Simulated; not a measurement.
## InAs monolayer: modes against biaxial strain in the plane of the sheet

Aim: how do the optical modes of InAs monolayer shift and split under this strain?

Calculated with an electronic-structure code; DFT PBE, scalar-relativistic, plane waves, PAW; PAW set soft_1.

**1. The starting structure**

The cell holds 2 atoms: 1 In and 1 As. Cell: a = 4.360 Å, b = 4.360 Å, c = 25.000 Å, α = 90.0°, β = 90.0°, γ = 120.0°. Vacuum lies along c. The height across the vacuum is the one that the program set for its solve, not the one typed.

**2. Relaxation**

The cell and atoms are relaxed, since residual forces and stress would shift the frequencies. The program lengthens the typed cell of 20.0 Å along the normal to 25.0 Å, as its cut-off of the electrostatics needs, and moves no atom.

Contents of input.yaml:

```yaml
crystal:
  lattice:
    - [4.36, 0.0, 0.0]
    - [-2.18, 3.77587, 0.0]
    - [0.0, 0.0, 20.0]
  atoms:
    - { symbol: In, position: [0.333333, 0.666667, 0.515] }
    - { symbol: As, position: [0.666667, 0.333333, 0.485] }
  periodic: [true, true, false]
kpoints:
  mp_grid: { grid: [9, 9, 1] }
hamiltonian:
  xc: pbe
  pseudopotentials: { kind: paw, paw: { folder: soft_1 } }
scf:
  occupations: { method: gaussian, width: 0.02 }
output:
  forces: true
  stress: true
  eigenvalues: true
  write_density: true
  write_potential: true
  elf: true
  volumetric_format: npy
relax:
  adjacent_minimum: "off"
  f_tol: 0.005
  max_steps: 80
  cell: { stress_2d_tol: 0.02 }
```

The run is started by

```bash
$ dft run input.yaml --threads 8 --pin off --max-ram 16384MiB --backend cpu --events-out ev --progress --plain --runs-dir out
```

Numbers of over 12 decimals in the logs are rounded to 6 here.

What it wrote:

```text
Warning: crystal.periodic: the lattice vector that does not repeat stood 0.000° off the slab's normal, 20.000 Å along it as the deck builds it. The run solves the slab on a vector along the normal, 25.000 Å long, with every atom where it was (on the deck's vector they left 19.40 Å outside them, and the widest stretch free of ions among them is 0.60 Å). A fractional position that the run reports is one of the run's ce [...]
Warning: the atoms were moved onto the symmetric positions of the space group found under crystal.symmetry.tolerance 1.0e-5 (fractional; no operation is sought that the atoms, as they stand in a round, miss by more than twice it, and no atom is moved by as much as it), and the run uses the moved positions. Before a round's move an operation carried an atom to 4.36e-6 Å from where it should land, the largest such dist [...]
crystal.periodic: the lattice vector that does not repeat stood 0.000° off the slab's normal, 20.000 Å along it as the deck builds it. The run solves the slab on a vector along the normal, 25.000 Å long, with every atom where it was (on the deck's vector they left 19.40 Å outside them, and the widest stretch free of ions among them is 0.60 Å). A fractional position that the run reports is one of the run's cell, which [...]
Engine: dft, x86_64-unknown-linux-gnu
Pseudopotentials: kind: paw
Pseudopotential: In, paw, valence charge 13, recommended cutoff 420 eV (normal), soft_1/In.paw
Pseudopotential: As, paw, valence charge 15, recommended cutoff 420 eV (normal), soft_1/As.paw
Functional definition: PBE
  parameter kappa = 0.804
  parameter beta = 0.066725
  exchange = pbe_x(kappa = kappa, mu = beta*pi^2/3)
  correlation = pbe_c(beta = beta)
Crystal: 2 atoms, lattice volume = 411.570 Å³
Basis set: ecut = 420 eV, 8081 PW (Γ), exchange–correlation on 60×60×360 points (8 copies of the dense FFT grid, shifted against one another)
Bands: 18, of which v1, the nominal top of the filled ones, is band 14 counted from 1 (13 counted from 0)
Symmetry: 6 space group operations
Space group: P3m1 (ITA 156), of the structure as read, at distance tolerance 7.4e-5 Å
k-points: 12 of 81 (time reversal used)
Non-local potential: In, projectors of the file, l = 0: 2, l = 1: 2, l = 2: 2, l = 3: 1
Non-local potential: As, projectors of the file, l = 0: 2, l = 1: 2, l = 2: 3, l = 3: 1
PAW form: soft (Blöchl's): semilocal exchange-correlation on the pseudo side does not see the compensation charge
PAW one-centre angular grid: In, 590 points (default); XC on 64 Gauss nodes
PAW one-centre angular grid: As, 590 points (default); XC on 64 Gauss nodes
Initial density: superposition of atomic densities (neutral atoms: chi_scale 0, normalization atom)
Initial wavefunctions: pseudopotential atomic-orbital guess
Functional: x = pbe(κ = 0.804, μ = 0.219515), c = pbe(β = 0.066725)
SCF iter   1: F=—  HF=-10454.172411 eV  |F-HF|=—  |Δ(HF+E_count)|=         —  Δρ=1.26e-2  dr2=1.74e0  ethr=3.10e-3  ⟨swp⟩=9.8  Hψ=1540  notcnv=0
preconditioner: auto → Resta (q_TF=auto, 1.743 Å⁻¹)  ε∞=1.3  [insulator: Δε(μ)=0.942 eV  Ē_g=13.595 eV  σ=0.020 eV  W_gap=1.00  n_scr=42 (ndim 8)  ℏωp=7.8 eV  f_vac=0.786  D(μ)=0.00/eV (n_scr^D=0)  ε∞_Penn≈1.3  vacuum switching on, ρ_ref=1.3e-2 e/Å³]
SCF iter   2: F=—  HF=-10453.891751 eV  |F-HF|=—  |Δ(HF+E_count)|=   2.81e-1  Δρ=7.11e-3  dr2=8.76e-1  ethr=3.10e-3  ⟨swp⟩=4.5  Hψ=559  notcnv=0
SCF iter   3: F=—  HF=-10453.754984 eV  |F-HF|=—  |Δ(HF+E_count)|=   1.37e-1  Δρ=3.81e-3  dr2=1.24e-1  ethr=3.10e-3  ⟨swp⟩=4.4  Hψ=650  notcnv=0
SCF iter   4: F=—  HF=-10453.736766 eV  |F-HF|=—  |Δ(HF+E_count)|=   1.82e-2  Δρ=1.51e-3  dr2=1.04e-2  ethr=4.44e-4  ⟨swp⟩=4.2  Hψ=464  notcnv=0
SCF iter   5: F=—  HF=-10453.736612 eV  |F-HF|=—  |Δ(HF+E_count)|=   1.55e-4  Δρ=3.47e-4  dr2=3.64e-4  ethr=3.71e-5  ⟨swp⟩=4.3  Hψ=458  notcnv=0
SCF iter   6: F=—  HF=-10453.736739 eV  |F-HF|=—  |Δ(HF+E_count)|=   1.28e-4  Δρ=9.02e-5  dr2=4.96e-5  ethr=1.30e-6  ⟨swp⟩=2.9  Hψ=462  notcnv=0
SCF iter   7: F=—  HF=-10453.736760 eV  |F-HF|=—  |Δ(HF+E_count)|=   2.06e-5  Δρ=2.61e-5  dr2=2.11e-6  ethr=1.77e-7  ⟨swp⟩=2.6  Hψ=421  notcnv=0
SCF iter   8: F=—  HF=-10453.736761 eV  |F-HF|=—  |Δ(HF+E_count)|=   1.45e-6  Δρ=8.09e-6  dr2=3.00e-7  ethr=7.55e-9  ⟨swp⟩=2.9  Hψ=358  notcnv=0
iter 9 did not close the SCF: its close was put off until two iterations running show no level that it waits for move by more than its bar (scf_convergence_deferred on its scf_iter line)
SCF iter   9: F=-10453.736761 eV  HF=-10453.736761 eV  |F-HF|=3.65e-9  |Δ(HF+E_count)|=   1.14e-7  Δρ=8.58e-7  dr2=3.16e-9  ethr=3.57e-10  ⟨swp⟩=18.0  Hψ=2034  notcnv=0
iter 10 did not close the SCF: its close was put off until two iterations running show no level that it waits for move by more than its bar (scf_convergence_deferred on its scf_iter line)
SCF iter  10: F=-10453.736761 eV  HF=-10453.736761 eV  |F-HF|=6.13e-10  |Δ(HF+E_count)|=   4.93e-9  Δρ=3.65e-7  dr2=4.79e-10  ethr=1.13e-11  ⟨swp⟩=7.2  Hψ=1372  notcnv=0
SCF iter  11: F=-10453.736761 eV  HF=-10453.736761 eV  |F-HF|=6.91e-11  |Δ(HF+E_count)|=  8.06e-10  Δρ=9.39e-8  dr2=8.84e-11  ethr=1.71e-12  ⟨swp⟩=6.7  Hψ=1375  notcnv=0
SCF 1 converged in 11 iterations: F = -10453.736761 eV  dr2 = 8.84e-11
  greatest PAW one-centre occupation: 0.999 electrons in one spin orbital (limit 2), on the As atom at site 1 (counted from 0), in its partial waves of l = 2
relax step   1: F+E_penalty+E_count = -10453.73676148 eV  Δ(F+E_penalty+E_count) = +0.000e0 eV  max|allowed force component| = 1.260e-1 eV/Å  Δτ_max = 0.0000 Å  P = +0.182 N/m  Ω = 411.570 Å³  fix = [c, alpha, beta]  reactions: c +0.000 N/m  (11 SCF iters, dr2 threshold 1.00e-7 eV, accepted)
Crystal: 2 atoms, lattice volume = 411.273 Å³
Initial density: handed on by an earlier stage of this run
Initial wavefunctions: those handed on with the density
iter 1 solved again at ethr=9.03e-6 eV; its pass at ethr=3.10e-3 eV (dr2=2.53e-3 eV) is discarded
SCF iter   1: F=—  HF=-10453.740931 eV  |F-HF|=—  |Δ(HF+E_count)|=         —  Δρ=7.43e-4  dr2=2.45e-3  ethr=9.03e-6  ⟨swp⟩=3.0  Hψ=1558  notcnv=0
preconditioner: auto → Resta (q_TF=auto, 1.743 Å⁻¹)  ε∞=1.3  [insulator: Δε(μ)=0.818 eV  Ē_g=13.670 eV  σ=0.020 eV  W_gap=1.00  n_scr=42 (ndim 8)  ℏωp=7.8 eV  f_vac=0.800  D(μ)=0.00/eV (n_scr^D=0)  ε∞_Penn≈1.3  vacuum switching on, ρ_ref=1.4e-2 e/Å³]
SCF iter   2: F=—  HF=-10453.740177 eV  |F-HF|=—  |Δ(HF+E_count)|=   7.53e-4  Δρ=3.15e-4  dr2=3.07e-4  ethr=8.76e-6  ⟨swp⟩=2.2  Hψ=313  notcnv=0
SCF iter   3: F=—  HF=-10453.740126 eV  |F-HF|=—  |Δ(HF+E_count)|=   5.09e-5  Δρ=8.19e-5  dr2=1.12e-4  ethr=1.10e-6  ⟨swp⟩=3.8  Hψ=513  notcnv=0
SCF iter   4: F=—  HF=-10453.740141 eV  |F-HF|=—  |Δ(HF+E_count)|=   1.47e-5  Δρ=4.41e-5  dr2=3.79e-5  ethr=4.00e-7  ⟨swp⟩=2.8  Hψ=324  notcnv=0
SCF iter   5: F=—  HF=-10453.740136 eV  |F-HF|=—  |Δ(HF+E_count)|=   4.93e-6  Δρ=1.88e-5  dr2=8.98e-7  ethr=1.35e-7  ⟨swp⟩=2.4  Hψ=261  notcnv=0
SCF iter   6: F=-10453.740137 eV  HF=-10453.740137 eV  |F-HF|=7.21e-8  |Δ(HF+E_count)|=   5.44e-7  Δρ=4.44e-6  dr2=1.72e-7  ethr=7.14e-10  ⟨swp⟩=17.2  Hψ=2079  notcnv=0
SCF 2 converged in 6 iterations: F = -10453.740137 eV  dr2 = 1.72e-7
relax step   2: F+E_penalty+E_count = -10453.74013665 eV  Δ(F+E_penalty+E_count) = -3.375e-3 eV  max|allowed force component| = 3.845e-2 eV/Å  Δτ_max = 0.0367 Å  P = -0.018 N/m  Ω = 411.273 Å³  energy of the carried Pulay correction = +6.153e-6 eV  fix = [c, alpha, beta]  reactions: c -0.000 N/m  (6 SCF iters, dr2 threshold 2.00e-7 eV, accepted)
Crystal: 2 atoms, lattice volume = 411.638 Å³
iter 1 solved again at ethr=5.91e-7 eV; its pass at ethr=3.10e-3 eV (dr2=1.65e-4 eV) is discarded
SCF iter   1: F=—  HF=-10453.740471 eV  |F-HF|=—  |Δ(HF+E_count)|=         —  Δρ=1.84e-4  dr2=1.56e-4  ethr=5.91e-7  ⟨swp⟩=3.9  Hψ=1579  notcnv=0
preconditioner: auto → Resta (q_TF=auto, 1.743 Å⁻¹)  ε∞=1.3  [insulator: Δε(μ)=0.796 eV  Ē_g=13.648 eV  σ=0.020 eV  W_gap=1.00  n_scr=42 (ndim 8)  ℏωp=7.8 eV  f_vac=0.801  D(μ)=0.00/eV (n_scr^D=0)  ε∞_Penn≈1.3  vacuum switching on, ρ_ref=1.4e-2 e/Å³]
SCF iter   2: F=—  HF=-10453.740421 eV  |F-HF|=—  |Δ(HF+E_count)|=   4.98e-5  Δρ=8.15e-5  dr2=2.40e-5  ethr=5.57e-7  ⟨swp⟩=2.1  Hψ=269  notcnv=0
SCF iter   3: F=—  HF=-10453.740446 eV  |F-HF|=—  |Δ(HF+E_count)|=   2.54e-5  Δρ=3.15e-5  dr2=2.95e-5  ethr=8.56e-8  ⟨swp⟩=3.0  Hψ=402  notcnv=0
SCF iter   4: F=—  HF=-10453.740442 eV  |F-HF|=—  |Δ(HF+E_count)|=   4.72e-6  Δρ=1.08e-5  dr2=1.38e-6  ethr=8.56e-8  ⟨swp⟩=2.7  Hψ=282  notcnv=0
SCF iter   5: F=-10453.740442 eV  HF=-10453.740442 eV  |F-HF|=1.30e-8  |Δ(HF+E_count)|=   6.10e-8  Δρ=4.28e-6  dr2=5.58e-8  ethr=3.30e-10  ⟨swp⟩=14.5  Hψ=2264  notcnv=0
SCF 3 converged in 5 iterations: F = -10453.740442 eV  dr2 = 5.58e-8
relax step   3: F+E_penalty+E_count = -10453.74044165 eV  Δ(F+E_penalty+E_count) = -3.050e-4 eV  max|allowed force component| = 3.439e-3 eV/Å  Δτ_max = 0.0091 Å  P = +0.012 N/m  Ω = 411.638 Å³  energy of the carried Pulay correction = -1.411e-6 eV  fix = [c, alpha, beta]  reactions: c +0.000 N/m  (5 SCF iters, dr2 threshold 9.24e-8 eV, accepted)
Initial wavefunctions: pseudopotential atomic-orbital guess (no wavefunctions were taken with the density)
iter 1 solved again at ethr=1.69e-7 eV; its pass at ethr=3.10e-3 eV (dr2=4.73e-5 eV) is discarded
SCF iter   1: F=—  HF=-10453.740415 eV  |F-HF|=—  |Δ(HF+E_count)|=         —  Δρ=4.21e-6  dr2=5.45e-8  ethr=1.69e-7  ⟨swp⟩=5.9  Hψ=2439  notcnv=0
preconditioner: auto → Resta (q_TF=auto, 1.743 Å⁻¹)  ε∞=1.3  [insulator: Δε(μ)=0.789 eV  Ē_g=13.657 eV  σ=0.020 eV  W_gap=1.00  n_scr=42 (ndim 8)  ℏωp=7.8 eV  f_vac=0.801  D(μ)=0.00/eV (n_scr^D=0)  ε∞_Penn≈1.3  vacuum switching on, ρ_ref=1.4e-2 e/Å³]
SCF iter   2: F=—  HF=-10453.740442 eV  |F-HF|=—  |Δ(HF+E_count)|=   2.76e-5  Δρ=2.20e-6  dr2=2.28e-8  ethr=1.95e-10  ⟨swp⟩=3.8  Hψ=506  notcnv=0
SCF iter   3: F=—  HF=-10453.740442 eV  |F-HF|=—  |Δ(HF+E_count)|=   1.01e-8  Δρ=1.16e-6  dr2=2.35e-8  ethr=8.14e-11  ⟨swp⟩=3.1  Hψ=349  notcnv=0
SCF iter   4: F=—  HF=-10453.740442 eV  |F-HF|=—  |Δ(HF+E_count)|=  8.22e-10  Δρ=2.29e-7  dr2=4.35e-10  ethr=8.14e-11  ⟨swp⟩=2.6  Hψ=287  notcnv=0
SCF iter   5: F=—  HF=-10453.740442 eV  |F-HF|=—  |Δ(HF+E_count)|=  1.38e-10  Δρ=8.34e-8  dr2=2.54e-11  ethr=1.55e-12  ⟨swp⟩=3.6  Hψ=453  notcnv=0
SCF iter   6: F=-10453.740442 eV  HF=-10453.740442 eV  |F-HF|=3.64e-11  |Δ(HF+E_count)|=  3.64e-12  Δρ=1.90e-8  dr2=1.38e-12  ethr=1.00e-12  ⟨swp⟩=9.4  Hψ=1448  notcnv=0
SCF 4 converged in 6 iterations: F = -10453.740442 eV  dr2 = 1.38e-12
relax step   4: F+E_penalty+E_count = -10453.74044222 eV  Δ(F+E_penalty+E_count) = -5.636e-7 eV  max|allowed force component| = 3.365e-3 eV/Å  Δτ_max = 0.0000 Å  P = +0.011 N/m  Ω = 411.638 Å³  fix = [c, alpha, beta]  reactions: c +0.000 N/m  stress off target by 1.15e-2 N/m on what of the cell is left free  SCF on the basis re-selected at this cell (its energy is not comparable with the rows above)  (6 SCF iters)
basis re-selected at this cell: Δ(F+E_penalty+E_count) = -5.636e-7 eV, ΔP = -0.000 N/m vs the last step (what re-selecting the basis moved, of the pressure what is left beyond the Pulay correction that the steps carried, after the strain that the cell walked since its last selection, with what the two solves' SCF thresholds leave and, on support functions, any second-order correction that the steps lacked; it is no m [...]
SCF converged after 6 iterations
Free energy (F): -10453.740442 eV
Harris-Foulkes:  -10453.740442 eV  (|F-HF|=3.64e-11)
Internal energy: -10453.740442 eV  (E = F + TS)
E sigma→0 (E₀):  -10453.740442 eV
Fermi energy:    -4.644206 eV
--- Per-component energies (eV) ---
  E_band       = -655.766935
  E_kinetic    = 313.534470
  E_local      = -27311.407915  (includes V_loc(G=0)·N_el)
  E_nonlocal   = -66.465949
  E_hartree    = 13478.988596
  E_xc         = -212.018891
  E_vxc        = -161.151698  (∫ρ·V_xc dr)
  E_paw        = -6221.946369  (= ΣΔE_a)
  E_vpaw       = -388.253148  (= ΣTr[D̂ρ^β])
  E_aug_tail   = 0.000147  (compensation charges beyond the density's cutoff)
  E_ewald      = 9565.575470
  E_smearing   = -0.000000  (= −TS)
  E_closure    = -0.000000  (closes the sum)
  Σ components = -10453.740442   (vs F -10453.740442, Δ=0.00e0)
--- Forces (eV/Å), atoms counted from 1 ---
  atom   1  In     0.00000000    -0.00000000     0.00336475
  atom   2  As     0.00000000     0.00000000    -0.00336487
  max |Σ_I F_I| component: 1.21e-7 eV/Å
--- 2D stress c σ (N/m, compression-positive) ---
        0.011496       0.000000       0.000000
        0.000000       0.011496      -0.000000
        0.000000      -0.000000       0.000000
  P = ½ c Tr σ = 0.0115 N/m
--- Band table (eV; the first three rows and the last of 12) ---
  k-point 0: bands = [... 10 lower, -15.3744, -7.2609, -5.0486, -5.0486, -4.2496, -1.7943 (-1.7944°), -0.2458, -0.0642]
  k-point 1: bands = [... 10 lower, -15.2826, -7.4070, -5.8792, -5.2365, -3.3645, -1.6800 (-1.6800°), -0.3397, -0.1140]
  k-point 2: bands = [... 10 lower, -15.0250, -8.1999, -6.1619, -5.6391, -2.8154, -1.6670 (-1.6670°), -0.2312, 0.2615]
  k-point 11: bands = [... 10 lower, -14.1605, -10.0072, -7.5610, -5.0392, -3.2191, 0.0919, 0.6092, 1.1705]
  ° read free of the cell's end (the report's vacuum.weakly_bound_levels)
--- Relaxed structure (3 steps of the walk, 3 accepted, 1 SCFs on fresh bases) ---
  F+E_penalty+E_count = -10453.74044222 eV   max|allowed force component| = 3.365e-3 eV/Å   (the final SCF, on the basis selected at the relaxed cell)
  cell:  # Å, volume = 411.6379 Å³
    - [4.360360, 0.0, 0]
    - [-2.180180, 3.776183, 0]
    - [0, 0, 25.0]
  atoms:
    - { symbol: In, position: [0.333333, 0.666667, 0.413104] }
    - { symbol: As, position: [0.666667, 0.333333, 0.386896] }
```

The job ended after 4.3 s (8 threads of INTEL XEON PLATINUM 8581C at 2.30GHz (Emerald Rapids), shared host; peak memory 0.93 GiB).

Step by step:

```csv
step,energy less that of the first step (eV),largest force component (eV/Å),volume (Å³)
1,0.0000,0.1260,411.57
2,-0.0034,0.0384,411.27
3,-0.0037,0.0034,411.64
4*,-0.0037,0.0034,411.64
```

Relaxation steps marked * repeat the geometry before them on a plane-wave basis chosen anew for their cell, so energy and pressure can jump there.

The run keeps the 6 symmetry operations that it works with, so distortions that break them were not tested.

```csv
cell as run,before,after,change
a (Å),4.360,4.360,+0.0 %
b (Å),4.360,4.360,+0.0 %
```

The atoms that moved most (Å, along periodic axes as changes of fractional coordinates times the final cell, across vacuum about the mean position):

```csv
atom,dx,dy,dz,length
In1,0.000,0.000,0.028,0.028
As2,0.000,0.000,-0.028,0.028
```

The relaxed structure:

```xyz
2
Lattice="4.3604 0.0000 0.0000 -2.1802 3.7762 0.0000 0.0000 0.0000 25.0000" Properties=species:S:1:pos:R:3
In    0.0000    2.5175   10.3276
As    2.1802    1.2587    9.6724
```

Numbers from this step:

- gap on the k-mesh: 0.7896 eV
- area per atom: 8.233 Å²

Electrostatic potential energy in the ac plane at fractional y = 0.333, with atoms of As within 0.2 Å of it. With pseudopotentials it is smooth inside the atoms' cores, unlike the true potential.

Ten even steps from '0' (-7.2 eV) to '9' (0.5 eV), each cell a mean:
```
99999999999999
99999999999999
99999999999999
88888888888888
88888888888888
88888888888888
88888888888888
88888888888888
88888888888888
88888888888888
88888888888888
88888888999888
87777889999988
53234554333456
43233200576101
88888752121246
99999999999999
99999999999999
99999999999999
99999999999999
99999999999999
99999999999999
99999999999999
99999999999999
```
Columns run along a (4.4 Å; values clipped at the 3rd and 97th percentile), rows up along c (25.0 Å). Atoms in or near the plane, at fractional coordinates: As at (0.67, 0.39).

Valence density in the ac plane at fractional y = 0.333, with atoms of As within 0.2 Å of it. It is the smooth field of the valence electrons, not physical close to the nuclei.

Ten steps, logarithmic in the rise over the least value, from '_' (0 e/Å³) to '@' (21 e/Å³), each cell a mean:
```
____________________________
____________________________
____________________________
____________________________
____________________________
____________________________
____________________________
____________________________
____________________________
____________________________
____________________________
____________________________
____________________________
____....__........::........
............::==%%@@%%++::..
____________..::--==--::..__
____________________________
____________________________
____________________________
____________________________
____________________________
____________________________
____________________________
____________________________
```
Columns run along a (4.4 Å), rows up along c (25.0 Å). Atoms in or near the plane, at fractional coordinates: As at (0.67, 0.39).

ELF in the ac plane at fractional y = 0.333, with atoms of As within 0.2 Å of it. It is the smooth field of the valence electrons, not physical close to the nuclei.

Ten even steps from '_' (0.00) to '@' (0.75), each cell a mean:
```
____________________________
____________________________
____________________________
____________________________
____________________________
____________________________
____________________________
____________________________
____________________________
____________________________
____________________________
________________......______
::::::::::::--==========----
==------==**##%%##########**
++--::--==##%%##--::--**%%%%
==......--**@@@@@@@@@@@@@@##
..________::==**##%%####++--
______________..........____
____________________________
____________________________
____________________________
____________________________
____________________________
____________________________
```
Columns run along a (4.4 Å), rows up along c (25.0 Å). Atoms in or near the plane, at fractional coordinates: As at (0.67, 0.39).

[end of part 1 of 3]

[Logs are printed without paths, hosts, clocks, repeated set-up lines and the standing remarks that a program may print on its own settings, such as how far it seeks lower states.]

[Hosts, paths, dates, database ids (printed as entryN), source tags and the programs' standing remarks are cut or masked in the printed files.]
